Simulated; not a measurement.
**Cr(100) / 2 layers Al(100) / Cr(100): conductance against the smearing width**

Aim: how far does the smearing width move the conductance of Cr(100) / 2 layers Al(100) / Cr(100), and what does each rung cost?

Main program and level: unnamed code; plane-wave DFT, PBE, PAW files; ballistic transport by layer matching (Landauer), zero bias.

## 1. The starting structure

The cell holds 14 atoms: 12 Cr and 2 Al. Cell: a = 2.884 Å, b = 2.884 Å, c = 21.291 Å, α = 90.0°, β = 90.0°, γ = 90.0°. It derives from Cr and Al. Regions: lead, 12 atoms (12 Cr); films, 2 atoms (2 Al). The structure is stacked along c, and the current runs across the ab planes.

## 2. Rung 1

This rung of a ladder sets the smearing width to 0.4 eV, coarser than advised. Energies from -0.27 to 0.27 eV in steps of 0.036 eV cover the slope of the Fermi function at 300 K, so the program can form a conductance.

The input, input.yaml:

```yaml
crystal:
  lattice:
    - [2.8839, 0.0, 0.0]
    - [0.0, 2.8839, 0.0]
    - [0.0, 0.0, 21.2910907047]
  atoms:
    - { symbol: Cr, position: [0.0, 0.0, 0.0338627556] }
    - { symbol: Cr, position: [0.5, 0.5, 0.1015882667] }
    - { symbol: Cr, position: [0.0, 0.0, 0.1693137778] }
    - { symbol: Cr, position: [0.5, 0.5, 0.2370392889] }
    - { symbol: Cr, position: [0.0, 0.0, 0.3047648] }
    - { symbol: Cr, position: [0.5, 0.5, 0.3724903111] }
    - { symbol: Al, position: [0.0, 0.0, 0.4531765333] }
    - { symbol: Al, position: [0.5, 0.5, 0.5468234667] }
    - { symbol: Cr, position: [0.0, 0.0, 0.6275096889] }
    - { symbol: Cr, position: [0.5, 0.5, 0.6952352] }
    - { symbol: Cr, position: [0.0, 0.0, 0.7629607111] }
    - { symbol: Cr, position: [0.5, 0.5, 0.8306862222] }
    - { symbol: Cr, position: [0.0, 0.0, 0.8984117333] }
    - { symbol: Cr, position: [0.5, 0.5, 0.9661372444] }
kpoints:
  mp_grid: { grid: [11, 11, 2] }
hamiltonian:
  xc: pbe
scf:
  occupations: { method: fermi_dirac, width: 0.4 }
output:
  transmission:
    leads: [[0, 1]]
    kmesh: [16, 16]
    e_range: [-0.27, 0.27]
    de: 0.036
```

On the command line:

```sh
> dft run input.yaml --threads 4 --pin off --max-ram 8192MiB --backend cpu --events-out ev --progress --plain --runs-dir out
```

Numbers of over 12 decimals in the logs are rounded to 6 here.

Output:

```text
band count auto-derived: 124 (N_el = 174.0; filled up to band 87; 105 by the electrons, moments and atoms)
Engine: dft, aarch64-unknown-linux-gnu
Pseudopotentials: kind: paw
Pseudopotential: Cr, paw, valence charge 14, recommended cutoff 420 eV (normal), Cr.paw
Pseudopotential: Al, paw, valence charge 3, recommended cutoff 420 eV (normal), Al.paw
Functional definition: PBE
  parameter kappa = 0.804
  parameter beta = 0.066725
  exchange = pbe_x(kappa = kappa, mu = beta*pi^2/3)
  correlation = pbe_c(beta = beta)
Crystal: 14 atoms, lattice volume = 177.075 Å³
Basis set: ecut = 420 eV, 3435 PW (Γ)
Bands: 124, of which v1, the nominal top of the filled ones, is band 87 counted from 1 (86 counted from 0)
Symmetry: 16 space group operations
Space group: P4/nmm (ITA 129), of the structure as read, at distance tolerance 5.6e-5 Å
k-points: 42 of 242
Non-local potential: Cr, projectors of the file, l = 0: 3, l = 1: 2, l = 2: 3, l = 3: 1
Non-local potential: Al, projectors of the file, l = 0: 2, l = 1: 2, l = 2: 1
PAW form: soft (Blöchl's): semilocal exchange-correlation on the pseudo side does not see the compensation charge
PAW one-centre angular grid: Cr, 590 points (default); XC on 64 Gauss nodes
PAW one-centre angular grid: Al, 110 points (default); XC on 64 Gauss nodes
Initial density: superposition of atomic densities (neutral atoms: chi_scale 0, normalization atom), corrected by the library's trained network
Initial wavefunctions: pseudopotential atomic-orbital guess
Functional: x = pbe(κ = 0.804, μ = 0.219515), c = pbe(β = 0.066725)
SCF iter   1: F=—  HF=-41611.561465 eV  |F-HF|=—  |Δ(HF+E_count)|=         —  Δρ=4.10e-2  dr2=5.13e1  ethr=1.77e-3  ⟨swp⟩=4.9  Hψ=15834  notcnv=0
preconditioner: auto → Kerker (q_TF=auto, 2.720 Å⁻¹)  [metal: Δε(μ)=0.004 eV  Ē_g=4.512 eV  σ=0.400 eV  W_gap=0.00  n_scr=62 (ndim 8)  ℏωp=24.6 eV  f_vac=0.000  D(μ)=15.24/eV (n_scr^D=186)]
SCF iter   2: F=—  HF=-41611.343053 eV  |F-HF|=—  |Δ(HF+E_count)|=   2.18e-1  Δρ=1.88e-2  dr2=1.70e1  ethr=1.77e-3  ⟨swp⟩=1.0  Hψ=6006  notcnv=0
SCF iter   3: F=—  HF=-41611.237685 eV  |F-HF|=—  |Δ(HF+E_count)|=   1.05e-1  Δρ=3.05e-3  dr2=8.36e-1  ethr=1.77e-3  ⟨swp⟩=1.0  Hψ=5208  notcnv=0
SCF iter   4: F=—  HF=-41611.230339 eV  |F-HF|=—  |Δ(HF+E_count)|=   7.35e-3  Δρ=1.08e-3  dr2=1.60e-2  ethr=4.80e-4  ⟨swp⟩=1.0  Hψ=5778  notcnv=0
SCF iter   5: F=—  HF=-41611.229608 eV  |F-HF|=—  |Δ(HF+E_count)|=   7.31e-4  Δρ=4.37e-4  dr2=8.63e-4  ethr=9.19e-6  ⟨swp⟩=1.0  Hψ=5436  notcnv=0
SCF iter   6: F=—  HF=-41611.229529 eV  |F-HF|=—  |Δ(HF+E_count)|=   7.88e-5  Δρ=1.24e-4  dr2=3.74e-4  ethr=4.96e-7  ⟨swp⟩=2.4  Hψ=6475  notcnv=0
SCF iter   7: F=—  HF=-41611.229534 eV  |F-HF|=—  |Δ(HF+E_count)|=   5.20e-6  Δρ=4.28e-5  dr2=1.96e-5  ethr=2.15e-7  ⟨swp⟩=1.0  Hψ=5208  notcnv=0
SCF iter   8: F=—  HF=-41611.229527 eV  |F-HF|=—  |Δ(HF+E_count)|=   7.61e-6  Δρ=2.13e-5  dr2=6.67e-6  ethr=1.13e-8  ⟨swp⟩=1.0  Hψ=5210  notcnv=0
SCF iter   9: F=-41611.229527 eV  HF=-41611.229527 eV  |F-HF|=2.89e-8  |Δ(HF+E_count)|=   1.51e-7  Δρ=3.01e-6  dr2=3.01e-8  ethr=5.75e-11  ⟨swp⟩=2.3  Hψ=11889  notcnv=0
SCF 1 converged in 9 iterations: F = -41611.229527 eV  dr2 = 3.01e-8
  greatest PAW one-centre occupation: 1.000 electrons in one spin orbital (limit 2), on the Cr atom at site 12 (counted from 0), in its partial waves of l = 0
transmission: 126 of 1215 steps passed
transmission: 243 of 1215 steps passed
[...]
transmission: 1215 of 1215 steps passed
SCF converged after 9 iterations
Free energy (F): -41611.229527 eV
Harris-Foulkes:  -41611.229527 eV  (|F-HF|=2.89e-8)
Internal energy: -41602.680113 eV  (E = F + TS)
E sigma→0 (E₀):  -41606.954820 eV
Entropy (-TS):   -8.549413 eV (-610.672 meV/atom)
Fermi energy:    16.521006 eV
--- Per-component energies (eV) ---
  E_band       = -2108.930387
  E_kinetic    = 4161.038588
  E_local      = -42369.719580  (includes V_loc(G=0)·N_el)
  E_nonlocal   = 968.105247
  E_hartree    = 20105.127000
  E_xc         = -1756.410329
  E_vxc        = -2197.130923  (∫ρ·V_xc dr)
  E_paw        = -15274.861901  (= ΣΔE_a)
  E_vpaw       = -2881.479354  (= ΣTr[D̂ρ^β])
  E_aug_tail   = 0.004605  (compensation charges beyond the density's cutoff)
  E_ewald      = -7435.963742
  E_smearing   = -8.549413  (= −TS)
  E_closure    = 0.000000  (closes the sum)
  Σ components = -41611.229527   (vs F -41611.229527, Δ=0.00e0)
--- Band table (eV; the first three rows and the last of 42) ---
  k-point 0: bands = [... 83 lower, 16.2440, 16.2440, 16.4990, 16.5140, 16.5396, 16.5396, 16.7082, 16.8376, ... 33 higher]
  k-point 1: bands = [... 83 lower, 16.2387, 16.2387, 16.4989, 16.5199, 16.5472, 16.5472, 16.7081, 16.8377, ... 33 higher]
  k-point 2: bands = [... 83 lower, 16.3144, 16.4171, 16.4742, 16.5949, 16.6601, 16.6638, 16.7650, 16.7956, ... 33 higher]
  k-point 41: bands = [... 83 lower, 16.2124, 16.2674, 16.6084, 16.9054, 17.1554, 17.7327, 17.7814, 17.8101, ... 33 higher]
--- Transmission ---
  basis      : 69 plane waves across, 27 finite elements along
  points     : 45, standing for a mesh of 16 x 16
  filling    : by the input's occupations and mesh, since the crystals that have channels conduct as metals do. If one of these is a semiconductor, that mesh has misplaced its level
  energies   : 16 from -0.270000 to 0.270000 eV about the Fermi level, 0.036000 eV apart; the leads are filled to 0.000000 eV, and channels, transmission and decay are at 0.018000 eV
  crystal 0  : Cr1, at the sites [0, 1], period 1.4420 Å, over 17.30 Å; its Hamiltonian steps by up to 0.2 meV
    offset         : up to 0.0000 Å between an atom of the period and one for which it stands
    filled         : 153.5 meV under the level at which it is neutral
    channels       : 1.210938e0 a spin
    conductance    : 1.1442e15 S/m² at 300 K; may be off by some 0.0 % by where its bands' edges are placed, 13.5 % from the k-mesh, 7.0 % from the distance to neutral
    slowest decay  : 0.0525 /Å at (0.4375, 0.3750)
  junction   : crystal 0 to crystal 0, 0.70 to 20.55 Å
    transmission   : 1.895459e-1 a spin
    conductance    : 1.8063e14 S/m² at 300 K (1.2863e14 on every other point, 1.8008e14 on every other energy)
    error estimate : 0.3 % from the energy spacing and 0.0 % from band edges of the leads and from resonances (wavevectors taken as independent; lower de), 36.1 % from the k-mesh, 0.2 % from the steps of its leads' Hamiltonians or their offsets (lay more layers), 1.4 % from the distance to neutral
    resistance     : 4.6623e-3 Ω µm² beyond half of each lead's own
```

Elapsed: 36 s, on 4 threads of Arm Neoverse V2, shared host; peak memory 1.2 GiB; 2.2 min of CPU time.

The run finished; it serves as a test, and its numbers are not taken as the result.

## 3. Rung 2

This rung of a ladder sets the smearing width to 0.2 eV, coarser than advised.

Edit input.yaml of step 2 so:

```diff
@@ -25,3 +25,3 @@
 scf:
-  occupations: { method: fermi_dirac, width: 0.4 }
+  occupations: { method: fermi_dirac, width: 0.2 }
 output:
```

Output:

```text
[...]
Crystal: 14 atoms, lattice volume = 177.075 Å³
Basis set: ecut = 420 eV, 3435 PW (Γ)
Bands: 112, of which v1, the nominal top of the filled ones, is band 87 counted from 1 (86 counted from 0)
Symmetry: 16 space group operations
[...]
k-points: 42 of 242
[...]
SCF iter   1: F=—  HF=-41608.683347 eV  |F-HF|=—  |Δ(HF+E_count)|=         —  Δρ=4.07e-2  dr2=4.76e1  ethr=1.77e-3  ⟨swp⟩=5.0  Hψ=15180  notcnv=0
[...]
SCF iter  10: F=-41608.323655 eV  HF=-41608.323655 eV  |F-HF|=7.57e-9  |Δ(HF+E_count)|=   8.66e-9  Δρ=1.33e-6  dr2=8.76e-9  ethr=5.75e-11  ⟨swp⟩=2.0  Hψ=8103  notcnv=0
SCF 1 converged in 10 iterations: F = -41608.323655 eV  dr2 = 8.76e-9
[...]
transmission: 126 of 1215 steps passed
transmission: 243 of 1215 steps passed
[...]
transmission: 1215 of 1215 steps passed
SCF converged after 10 iterations
Free energy (F): -41608.323655 eV
[...]
Internal energy: -41606.687107 eV  (E = F + TS)
E sigma→0 (E₀):  -41607.505381 eV
Entropy (-TS):   -1.636548 eV (-116.896 meV/atom)
Fermi energy:    16.512208 eV
[...]
--- Band table (eV; the first three rows and the last of 42) ---
  k-point 0: bands = [... 83 lower, 16.1910, 16.1910, 16.4321, 16.4589, 16.4832, 16.4832, 16.7077, 16.7760, ... 21 higher]
  k-point 1: bands = [... 83 lower, 16.1860, 16.1860, 16.4320, 16.4648, 16.4907, 16.4907, 16.7077, 16.7761, ... 21 higher]
  k-point 2: bands = [... 83 lower, 16.2583, 16.3529, 16.4087, 16.5141, 16.6001, 16.6169, 16.7002, 16.7306, ... 21 higher]
  k-point 41: bands = [... 83 lower, 16.1898, 16.2340, 16.5944, 16.8710, 17.1366, 17.6324, 17.7005, 17.7124, ... 21 higher]
--- Transmission ---
  basis      : 69 plane waves across, 27 finite elements along
  points     : 45, standing for a mesh of 16 x 16
[...]
filled         : 68.5 meV under the level at which it is neutral
    channels       : 1.273438e0 a spin
[...]
slowest decay  : 0.0875 /Å at (0.4375, 0.3750)
  junction   : crystal 0 to crystal 0, 0.70 to 20.55 Å
    transmission   : 1.990506e-1 a spin
[...]
resistance     : 4.9261e-3 Ω µm² beyond half of each lead's own
```

Elapsed: 35 s, on 4 threads; peak memory 1.1 GiB.

The run finished; it serves as a test, and its numbers are not taken as the result.

## 4. Rung 3

This rung of a ladder sets the smearing width to 0.1 eV.

Edit input.yaml of step 3 so:

```diff
@@ -25,3 +25,3 @@
 scf:
-  occupations: { method: fermi_dirac, width: 0.2 }
+  occupations: { method: fermi_dirac, width: 0.1 }
 output:
```

Output:

```text
[...]
Crystal: 14 atoms, lattice volume = 177.075 Å³
Basis set: ecut = 420 eV, 3435 PW (Γ)
Bands: 105, of which v1, the nominal top of the filled ones, is band 87 counted from 1 (86 counted from 0)
Symmetry: 16 space group operations
[...]
k-points: 42 of 242
[...]
SCF iter   1: F=—  HF=-41608.170472 eV  |F-HF|=—  |Δ(HF+E_count)|=         —  Δρ=4.23e-2  dr2=4.90e1  ethr=1.77e-3  ⟨swp⟩=5.6  Hψ=15085  notcnv=0
[...]
SCF iter  10: F=-41607.752466 eV  HF=-41607.752466 eV  |F-HF|=3.73e-8  |Δ(HF+E_count)|=   2.74e-8  Δρ=2.58e-6  dr2=3.99e-8  ethr=5.75e-11  ⟨swp⟩=2.7  Hψ=10462  notcnv=0
SCF 1 converged in 10 iterations: F = -41607.752466 eV  dr2 = 3.99e-8
[...]
transmission: 126 of 1215 steps passed
transmission: 243 of 1215 steps passed
[...]
transmission: 1215 of 1215 steps passed
SCF converged after 10 iterations
Free energy (F): -41607.752466 eV
[...]
Internal energy: -41607.398921 eV  (E = F + TS)
E sigma→0 (E₀):  -41607.575693 eV
Entropy (-TS):   -0.353545 eV (-25.253 meV/atom)
Fermi energy:    16.514825 eV
[...]
--- Band table (eV; the first three rows and the last of 42) ---
  k-point 0: bands = [... 83 lower, 16.1817, 16.1817, 16.4124, 16.4444, 16.4713, 16.4713, 16.7367, 16.7618, ... 14 higher]
  k-point 1: bands = [... 83 lower, 16.1768, 16.1768, 16.4124, 16.4503, 16.4786, 16.4786, 16.7367, 16.7618, ... 14 higher]
  k-point 2: bands = [... 83 lower, 16.2476, 16.3352, 16.3842, 16.4825, 16.5874, 16.6128, 16.6825, 16.7118, ... 14 higher]
  k-point 41: bands = [... 83 lower, 16.1908, 16.2244, 16.6066, 16.8566, 17.1252, 17.5897, 17.6643, 17.6797, ... 14 higher]
--- Transmission ---
  basis      : 69 plane waves across, 27 finite elements along
  points     : 45, standing for a mesh of 16 x 16
[...]
filled         : 20.9 meV under the level at which it is neutral
    channels       : 1.367188e0 a spin
[...]
slowest decay  : 0.0341 /Å at (0.2500, 0.1875)
  junction   : crystal 0 to crystal 0, 0.70 to 20.55 Å
    transmission   : 1.811698e-1 a spin
[...]
resistance     : 5.4536e-3 Ω µm² beyond half of each lead's own
```

It took 39 s on 4 threads; peak memory 1 GiB.

This run has no spin polarisation, although Cr can carry a moment.

This step gave:

| Quantity | Value |
| --- | --- |
| free energy | -41607.7525 eV |
| energy at zero smearing | -41607.5757 eV |
| Fermi energy | 16.51 eV |
| cell area | 8.317 Å² |
| step of the lead's potential | 3.9 meV |
| ballistic conductance of the lead | 1.22e15 S/m² |
| estimated errors of the lead's conductance | 0.1, 13.5, 1.6 % (band edges, k-mesh, distance from neutral) |
| lead conductance per cell | 1.309 G₀ |
| conductance of the junction | 1.59e14 S/m² |
| junction conductance per cell | 0.1711 G₀ |
| estimated errors of the junction's conductance | 0, 0.1, 27.9, 3.1, 2 % (energy step, band edges, k-mesh, leads' steps, distance from neutral) |
| area resistance that the stack adds (contact term taken off, spin by spin) | 5.454 fΩ m² |

Per spin. Transmission, zone mean against energy, zero at the Fermi level:

```
energy (eV)  transmission, zone mean
     -0.270                    0.115
     -0.234                    0.128
     -0.198                    0.140
     -0.162                    0.122
     -0.126                    0.131
     -0.090                    0.138
     -0.054                    0.151
     -0.018                    0.175
      0.018                    0.181
      0.054                    0.173
      0.090                    0.181
      0.126                    0.180
      0.162                    0.185
      0.198                    0.192
      0.234                    0.202
      0.270                    0.221
```

The lead's potential steps by 3.9 meV from period to period, small in itself. The program estimates the junction's conductance to 28 % from the k-mesh, 2 % from the leads' distance from neutral and 3.1 % from their steps.

(Part 1 of 2 ends here.)

[Logs are printed without paths, hosts, clocks, repeated set-up lines and the standing remarks that a program may print on its own settings, such as how far it seeks lower states.]

[Hosts, paths, dates, database ids (printed as entryN), source tags and the programs' standing remarks are cut or masked in the printed files.]
